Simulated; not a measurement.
# 1T-ZnBr2 bilayer (AB) in a perpendicular field, part 4 of 4

What dipole does a perpendicular field induce in the 1T-ZnBr2 bilayer (AB), and does the gap follow? A positive field points along +c.

Plane-wave DFT, PBE-D3(BJ), built-in PAW (the session's first sound run).

So far, gap on the k-mesh (eV): step 2 (relaxation) 3.30; step 5 (atoms held, field -0.03 V/Å) 3.29; step 6 (single point, field 0.15 V/Å) 3.15; step 10 (relaxing in the field, field 0.1 V/Å) 3.24; step 11 (field on, atoms free, field -0.1 V/Å) 3.24.

**13. With spin-orbit coupling, k-mesh 12×12×1**

This step: plane-wave DFT, PBE, fully relativistic PAW with spin-orbit coupling.

Heavy atoms split their bands by spin-orbit coupling, so this run uses fully relativistic files and two-component states.

The input, input.yaml:

```yaml
crystal:
  lattice:
    - [3.7448151596, 0.0, 0.0]
    - [-1.8724075798, 3.2431050607, 0.0]
    - [0.0, 0.0, 27.2418513756]
  atoms:
    - { symbol: Br, position: [0.6666666667, 0.3333333333, 0.3303740218] }
    - { symbol: Zn, position: [0.0, 0.0, 0.3851383995] }
    - { symbol: Br, position: [0.3333333333, 0.6666666667, 0.4397238611] }
    - { symbol: Br, position: [0.0, 0.0, 0.5602761389] }
    - { symbol: Zn, position: [0.3333333333, 0.6666666667, 0.6148616005] }
    - { symbol: Br, position: [0.6666666667, 0.3333333333, 0.6696259782] }
kpoints:
  mp_grid: { grid: [12, 12, 1] }
  band_path: { path: [[0, 0, 0], [0.12, 0, 0]], npoints: 24 }
hamiltonian:
  xc: pbe
  pseudopotentials: { kind: paw_fr }
magnetization:
  noncollinear: true
  spin_orbit: true
scf:
  occupations: { method: fermi_dirac, width: 0.05 }
  convergence: { dr2_threshold: 1.0e-09 }
efield:
  axis: 3
  dipole_correction: true
  ramp_position: 0.97
  ramp_width: 0.06
  amplitude: 0
output:
  write_potential: true
  write_density: true
  volumetric_format: npy
```

The run is started by

```bash
$ dft run input.yaml --threads 4 --pin off --max-ram 12288MiB --backend cpu --events-out ev --progress --plain --runs-dir out
```

Numbers of over 12 decimals in the logs are rounded to 6 here.

The program printed:

```text
[...]
non-collinear run that drives no moment, with spin-orbit: no starting moment large enough to seed its density (crystal.atoms[].spin), no starting occupations that ask for one, no magnetisation constraint and no magnetic field, so the semilocal B_xc is pinned to zero
Crystal: 6 atoms, lattice volume = 330.848 Å³
Basis set: ecut = 420 eV, 6487 PW (Γ)
Bands: 64, of which v1, the nominal top of the filled ones, is band 52 counted from 1 (51 counted from 0)
Symmetry: 6 space group operations + 6 with time reversal
k-points: 19 of 144 (time reversal used)
Projection manifold: j_resolved (fully-relativistic pseudo-atomic orbitals)
[...]
SCF iter   1: F=—  HF=-17777.962381 eV  |F-HF|=—  |Δ(HF+E_count)|=         —  Δρ=1.88e-2  dr2=2.50e0  dr2_m=0.00e0 (ungated)  ethr=3.10e-3  |M|=0.00e0 ∫|m|=0.00e0 μB  |m|>n=0.0e0 m-floor=0.0e0 τ_xc=0.0e0  β_m=0.30  p=0.000 e·Å  D=3.20e-14 V/Å  ΔV_dip=-0.00 eV  dr2_dipole=4.31e-9  V_vac-E_F(+/−)=5.07/5.07 eV  ⟨swp⟩=11.4  Hψ=7133  notcnv=0  defer=25
[...]
spin=Noncollinear: Resta preconditioning applied to the charge; magnetization (m_x, m_y, m_z) channels mix plain (no charge-response kernel on spin).
SCF iter   2: F=—  HF=-17777.415761 eV  |F-HF|=—  |Δ(HF+E_count)|=   5.47e-1  Δρ=1.31e-2  dr2=6.93e-1  dr2_m=0.00e0 (ungated)  ethr=3.10e-3  |M|=0.00e0 ∫|m|=0.00e0 μB  |m|>n=0.0e0 m-floor=0.0e0 τ_xc=0.0e0  β_m=0.45  p=-0.000 e·Å  D=-9.52e-6 V/Å  ΔV_dip=0.00 eV  dr2_dipole=5.77e-9  V_vac-E_F(+/−)=5.22/5.22 eV  ⟨swp⟩=2.8  Hψ=2238  notcnv=0  defer=147
[...]
SCF iter  11: F=-17777.223338 eV  HF=-17777.223338 eV  |F-HF|=1.78e-10  |Δ(HF+E_count)|=   2.93e-9  Δρ=2.26e-7  dr2=1.72e-10  dr2_m=0.00e0 (ungated)  ethr=1.92e-12  |M|=0.00e0 ∫|m|=0.00e0 μB  |m|>n=0.0e0 m-floor=0.0e0 τ_xc=0.0e0  p=0.000 e·Å  D=1.29e-8 V/Å  ΔV_dip=-0.00 eV  dr2_dipole=4.67e-15  V_vac-E_F(+/−)=5.24/5.24 eV  ⟨swp⟩=14.7  Hψ=5558  notcnv=0
SCF 1 converged in 11 iterations: F = -17777.223338 eV  dr2 = 1.72e-10
[...]
SCF converged after 11 iterations
Magnetization: |M| = 0.0000 μB,  M = (+0.0000, +0.0000, +0.0000) μB
Absolute magnetization: 0.0000 μB (∫|m|)
  site 0: m = (+0.0000, +0.0000, +0.0000) μB, |m| = 0.0000 μB  (R = 1.08 Å)
  site 1: m = (+0.0000, +0.0000, +0.0000) μB, |m| = 0.0000 μB  (R = 1.08 Å)
  site 2: m = (+0.0000, +0.0000, +0.0000) μB, |m| = 0.0000 μB  (R = 1.08 Å)
  site 3: m = (+0.0000, +0.0000, +0.0000) μB, |m| = 0.0000 μB  (R = 1.08 Å)
  site 4: m = (+0.0000, +0.0000, +0.0000) μB, |m| = 0.0000 μB  (R = 1.08 Å)
  site 5: m = (+0.0000, +0.0000, +0.0000) μB, |m| = 0.0000 μB  (R = 1.08 Å)
Free energy (F): -17777.223338 eV
[...]
Internal energy: -17777.223338 eV  (E = F + TS)
E sigma→0 (E₀):  -17777.223338 eV
Fermi energy:    -0.389700 eV
Dipole field:    D = -0.000000 V/Å  (p = -0.000000 e·Å, saw-weighted, corrected)
Work function:   Φ+ = 5.2385 eV   Φ− = 5.2385 eV
[...]
--- Band table (eV; the first three rows and the last of 19) ---
  k-point 0: bands = [... 48 lower, -2.0162, -2.0162, -1.9771, -1.9771, 1.2799, 1.2799, 1.8641, 1.8641, ... 8 higher]
  k-point 1: bands = [... 48 lower, -2.1067, -2.1067, -2.0635, -2.0635, 1.5839, 1.5839, 2.0651, 2.0651, ... 8 higher]
  k-point 2: bands = [... 48 lower, -2.1545, -2.1545, -2.0894, -2.0894, 2.1097, 2.1097, 2.3352, 2.3352, ... 8 higher]
  k-point 18: bands = [... 48 lower, -2.7228, -2.7228, -2.6746, -2.6746, 2.1540, 2.1540, 2.1544, 2.1544, ... 8 higher]
```

Elapsed: 78 s, on 4 threads of Arm Neoverse V1, shared host; peak memory 2.1 GiB; 5.2 min of CPU time.

This step gave:

```
gap on the k-mesh                  : 3.161 eV
dipole along the normal            : -1.07e-7 e·Å
gap along the path                 : 3.257 eV
smallest direct gap along the path : 3.257 eV
ionisation energy, upper face      : 6.826 eV
electron affinity, upper face      : 3.665 eV
gap, the smaller of path and mesh  : 3.161 eV
```

Electronic bands along the path, in eV, zero at the Fermi level of the run, which the smearing sets inside the gap:

```
  point  band 49  band 50  band 51  band 52  band 53  band 54  band 55  band 56
      Γ    -1.63    -1.63    -1.59    -1.59     1.67     1.67     2.25     2.25
halfway    -1.69    -1.69    -1.65    -1.65     1.84     1.84     2.37     2.37
    end    -1.74    -1.74    -1.69    -1.69     2.22     2.22     2.60     2.60
```

The gap is 3.16 eV, with the valence edge 6.83 eV and the conduction edge 3.66 eV under the upper vacuum level.

**14. With spin-orbit coupling, k-mesh 12×12×1, field 0.1 V/Å**

The same in a field along the normal.

input.yaml: that of step 13 with these lines changed.

```diff
@@ -27,5 +27,5 @@
   dipole_correction: true
-  ramp_position: 0.97
-  ramp_width: 0.06
-  amplitude: 0
+  ramp_position: 0.9596
+  ramp_width: 0.0808
+  amplitude: 0.1
 output:
```

The program printed:

```text
[...]
Crystal: 6 atoms, lattice volume = 330.848 Å³
Basis set: ecut = 420 eV, 6487 PW (Γ)
Bands: 64, of which v1, the nominal top of the filled ones, is band 52 counted from 1 (51 counted from 0)
Symmetry: 6 space group operations + 6 with time reversal
k-points: 19 of 144 (time reversal used)
[...]
k-point 1: bands = [... 48 lower, -2.1681, -2.1659, -1.9970, -1.9948, 1.5649, 1.5690, 2.0793, 2.0811, ... 8 higher]
  k-point 2: bands = [... 48 lower, -2.2139, -2.2067, -2.0326, -2.0302, 2.0760, 2.0817, 2.3632, 2.3659, ... 8 higher]
  k-point 18: bands = [... 48 lower, -2.7424, -2.6713, -2.6465, -2.6027, 2.0683, 2.0694, 2.2387, 2.2388, ... 8 higher]
[key lines of the parts left out:]
SCF converged after 11 iterations
Magnetization: |M| = 0.0000 μB,  M = (+0.0000, +0.0000, +0.0000) μB
Free energy (F): -17777.226416 eV
Fermi energy:    -0.375937 eV
Dipole field:    D = 0.033671 V/Å  (p = 0.061563 e·Å, saw-weighted, corrected)
```

Wall time 78 s (4 threads); peak memory 2.1 GiB; 5.1 min of CPU time.

This step gave:

| Item | Value |
| --- | --- |
| gap on the k-mesh | 3.069 eV |
| dipole along the normal | 0.06156 e·Å |
| gap along the path | 3.172 eV |
| smallest direct gap along the path | 3.172 eV |
| gap, the smaller of path and mesh | 3.069 eV |

The dipole is 0.0616 e·Å, and the gap 3.069 eV.

**15. A changed input: kpoints.mp_grid.shift = [0.5, 0.5, 0.0]**

This step: plane-wave DFT, PBE-D3(BJ), built-in PAW.

A run with a changed input: it repeats the earlier run at 0.03 V/Å with kpoints.mp_grid.shift to [0.5, 0.5, 0.0].

input.yaml, the sections that differ from step 14:

```yaml
kpoints:
  mp_grid: { grid: [18, 18, 1], shift: [0.5, 0.5, 0.0] }
  band_path:
    path: [[0, 0, 0], [0.5, 0, 0], [0.33333333, 0.33333333, 0], [0, 0, 0]]
    npoints: 16
hamiltonian:
  xc: pbe
  dispersion: d3bj
scf:
  occupations: { method: fermi_dirac, width: 0.05 }
  convergence: { dr2_threshold: 1.0e-10 }
efield:
  axis: 3
  dipole_correction: true
  ramp_position: 0.97
  ramp_width: 0.06
  amplitude: 0.03
# crystal, output: as in step 14
# magnetization: removed
```

The program printed:

```text
Warning: crystal.symmetry: narrowed to the stabiliser of the k-point mesh — unitary ops 6 → 2; excluded 4 operations that carry a point of the 18×18×1 mesh (shift [0.5, 0.5, 0]) off the mesh (the run samples exactly the mesh kpoints.mp_grid names, as under crystal.symmetry.detect: false, and its converged state has the mesh's symmetry, not the crystal's; ε∞, the Born charges and the force constants of a linear response (`dielectric:` by the response, `phonons.method: dfpt`) are averaged over those of the crystal's operations that the state keeps within a tolerance, where `mesh_tensors`, `unaveraged_element` or `gamma_mean_max_change_ev_ang2` stands beside them; [rest of the remark cut]
[...]
Crystal: 6 atoms, lattice volume = 330.848 Å³
Basis set: ecut = 420 eV, 6487 PW (Γ)
Bands: 32, of which v1, the nominal top of the filled ones, is band 26 counted from 1 (25 counted from 0)
Symmetry: 2 space group operations
k-points: 90 of 324 (time reversal used)
[...]
SCF iter   1: F=—  HF=-17777.817803 eV  |F-HF|=—  |Δ(HF+E_count)|=         —  Δρ=1.87e-2  dr2=2.46e0  ethr=3.10e-3  p=0.023 e·Å  D=1.23e-2 V/Å  ΔV_dip=-0.34 eV  dr2_dipole=7.03e-5  V_vac-E_F(+/−)=5.30/4.88 eV  ⟨swp⟩=13.6  Hψ=18624  notcnv=0
[...]
SCF iter  12: F=-17777.077318 eV  HF=-17777.077318 eV  |F-HF|=1.82e-11  |Δ(HF+E_count)|=  3.31e-10  Δρ=9.97e-8  dr2=4.17e-11  ethr=1.00e-12  p=0.018 e·Å  D=1.01e-2 V/Å  ΔV_dip=-0.28 eV  dr2_dipole=4.74e-13  V_vac-E_F(+/−)=5.50/5.02 eV  ⟨swp⟩=13.5  Hψ=11277  notcnv=0
SCF 1 converged in 12 iterations: F = -17777.077318 eV  dr2 = 4.17e-11
[...]
SCF converged after 12 iterations
Free energy (F): -17777.077318 eV
[...]
Internal energy: -17777.077318 eV  (E = F + TS)
E sigma→0 (E₀):  -17777.077318 eV
Fermi energy:    -0.421745 eV
Dipole field:    D = 0.010096 V/Å  (p = 0.018460 e·Å, saw-weighted, corrected)
Work function:   not extracted (applied field tilts the vacuum); planar V_es + V_field profile in the machine report
[...]
--- Band table (eV; the first three rows and the last of 90) ---
  k-point 0: bands = [... 22 lower, -2.2595, -2.2075, -2.1868, -2.1300, 1.3846, 1.9344, 3.5200, 3.5749, ... 2 higher]
  k-point 1: bands = [... 22 lower, -2.4316, -2.3720, -2.2014, -2.1282, 1.6877, 2.1312, 3.8549, 3.9197, ... 2 higher]
  k-point 2: bands = [... 22 lower, -2.6666, -2.5158, -2.2137, -2.1345, 2.0424, 2.3182, 4.1259, 4.2851, ... 2 higher]
  k-point 89: bands = [... 22 lower, -2.8175, -2.4450, -2.4194, -2.3020, 1.1938, 1.5144, 4.0216, 4.3827, ... 2 higher]
```

Run time: 43 s. Hardware: 4 threads; peak memory 1.3 GiB.

Numbers from this step:

| Quantity | Value |
| --- | --- |
| gap on the k-mesh | 3.304 eV |
| dipole along the normal | 0.01846 e·Å |
| gap along the path | 3.286 eV |
| smallest direct gap along the path | 3.408 eV |
| gap, the smaller of path and mesh | 3.286 eV |

Electronic bands along the path, in eV, zero at the Fermi level of the run, which the smearing sets inside the gap:

```
  point  band 23  band 24  band 25  band 26  band 27  band 28  band 29  band 30
      Γ    -1.78    -1.78    -1.71    -1.71     1.70     2.28     3.82     3.88
halfway    -2.55    -2.07    -1.85    -1.75     2.58     2.66     4.44     4.84
      M    -2.40    -2.02    -2.00    -1.88     1.60     1.92     4.44     4.80
halfway    -2.43    -2.39    -2.21    -2.05     2.15     2.42     5.26     5.64
      K    -2.42    -2.38    -2.33    -2.27     2.55     2.60     5.51     5.90
halfway    -2.42    -2.26    -2.23    -1.88     2.72     2.84     5.20     5.30
      Γ    -1.78    -1.78    -1.71    -1.71     1.70     2.28     3.82     3.88
```

```
                               quantity  this run  earlier run  difference
          dipole along the normal (e·Å)   0.01846      0.01846      9.1e-8
                gap along the path (eV)     3.286        3.286     -2.0e-6
smallest direct gap along the path (eV)     3.408        3.408     -2.0e-6
                 gap on the k-mesh (eV)     3.304        3.286       0.019
```

What moves beyond 0.01 in its unit (for the dipole 0.5 % and 5e-5 e·Å): gap on the k-mesh (+0.0186 eV).

**16. Varying the input**

Another changed input: it repeats the earlier run at 0.03 V/Å with scf.n_extra_bands to 8 and kpoints.mp_grid.grid from [18, 18, 1] to [22, 22, 1].

input.yaml: that of step 15 with these lines changed.

```diff
@@ -13,3 +13,3 @@
 kpoints:
-  mp_grid: { grid: [18, 18, 1], shift: [0.5, 0.5, 0.0] }
+  mp_grid: { grid: [22, 22, 1] }
   band_path:
@@ -23,2 +23,3 @@
   convergence: { dr2_threshold: 1.0e-10 }
+  n_extra_bands: 8
 efield:
```

The program printed:

```text
[...]
Crystal: 6 atoms, lattice volume = 330.848 Å³
Basis set: ecut = 420 eV, 6487 PW (Γ)
Bands: 34, of which v1, the nominal top of the filled ones, is band 26 counted from 1 (25 counted from 0)
Symmetry: 6 space group operations
k-points: 52 of 484 (time reversal used)
[...]
SCF iter   1: F=—  HF=-17777.817776 eV  |F-HF|=—  |Δ(HF+E_count)|=         —  Δρ=1.87e-2  dr2=2.45e0  ethr=3.10e-3  p=0.023 e·Å  D=1.23e-2 V/Å  ΔV_dip=-0.34 eV  dr2_dipole=7.22e-5  V_vac-E_F(+/−)=5.30/4.88 eV  ⟨swp⟩=12.8  Hψ=11243  notcnv=0  defer=16
[...]
SCF iter  12: F=-17777.077313 eV  HF=-17777.077313 eV  |F-HF|=3.64e-11  |Δ(HF+E_count)|=  1.82e-11  Δρ=7.70e-8  dr2=2.34e-11  ethr=1.00e-12  p=0.018 e·Å  D=1.01e-2 V/Å  ΔV_dip=-0.28 eV  dr2_dipole=1.15e-12  V_vac-E_F(+/−)=5.50/5.02 eV  ⟨swp⟩=14.4  Hψ=7405  notcnv=0
SCF 1 converged in 12 iterations: F = -17777.077313 eV  dr2 = 2.34e-11
[...]
SCF converged after 12 iterations
Free energy (F): -17777.077313 eV
[...]
Internal energy: -17777.077313 eV  (E = F + TS)
E sigma→0 (E₀):  -17777.077313 eV
Fermi energy:    -0.421786 eV
Dipole field:    D = 0.010097 V/Å  (p = 0.018460 e·Å, saw-weighted, corrected)
Work function:   not extracted (applied field tilts the vacuum); planar V_es + V_field profile in the machine report
[...]
--- Band table (eV; the first three rows and the last of 52) ---
  k-point 0: bands = [... 22 lower, -2.1987, -2.1987, -2.1342, -2.1342, 1.2735, 1.8593, 3.4008, 3.4545, ... 4 higher]
  k-point 1: bands = [... 22 lower, -2.2653, -2.1969, -2.1908, -2.1241, 1.3731, 1.9267, 3.5075, 3.5623, ... 4 higher]
  k-point 2: bands = [... 22 lower, -2.4577, -2.3703, -2.1823, -2.1105, 1.6259, 2.0923, 3.7836, 3.8464, ... 4 higher]
  k-point 51: bands = [... 22 lower, -2.8922, -2.7768, -2.7601, -2.6642, 2.1143, 2.1857, 5.0811, 5.4426, ... 4 higher]
```

It took 27 s on 4 threads; peak memory 0.98 GiB.

Numbers from this step:

- gap on the k-mesh: 3.287 eV

The electronic bands at the labelled points (eV, zero at the Fermi level of the run, which the smearing sets inside the gap):

(Unchanged from step 15.)

```
                               quantity  this run  earlier run  difference
          dipole along the normal (e·Å)   0.01846      0.01846      6.8e-7
                gap along the path (eV)     3.286        3.286     -1.0e-6
smallest direct gap along the path (eV)     3.408        3.408     -1.0e-6
                 gap on the k-mesh (eV)     3.287        3.286      0.0017
```

Nothing in the table moves by 0.01 in its unit (for the dipole 0.5 % and 5e-5 e·Å).

**17. Summary of results**

```
gap without field                             : 3.30 eV
ionisation energy, upper face                 : 6.97 eV
electron affinity, upper face                 : 3.67 eV
equivalent conductor thickness, atoms held    : 9.17 Å
equivalent conductor thickness, atoms relaxed : 9.81 Å
```

In words: The induced dipole equals that of a perfect conductor 9.17 Å thick, while the outer atoms lie 9.24 Å apart; an out-of-plane ε follows only once a thickness t is chosen, by 1 − 1/ε = 9.17 Å / t. The gap goes from 3.30 eV to 3.00 eV at -0.25 V/Å. In a field the lowest empty level of a wide-gap layer can be a state in the vacuum, whose place depends on the cell. Letting the atoms follow the field adds 0.64 Å to the equivalent conductor thickness: the ionic part of the response. With the field reversed the gap is 3.00 eV at 0.25 V/Å. Semilocal functionals give gaps that are too small, and excitons are not included. The field series itself is without spin-orbit coupling.

[Logs are printed without paths, hosts, clocks, repeated set-up lines and the standing remarks that a program may print on its own settings, such as how far it seeks lower states.]

[Hosts, paths, dates, database ids (printed as entryN), source tags and the programs' standing remarks are cut or masked in the printed files.]

[Maps of the electrostatic potential energy from the program leave out the sawtooth potential of an applied field or a dipole correction, so their vacuum need not be flat; planar profiles and work functions include it.]
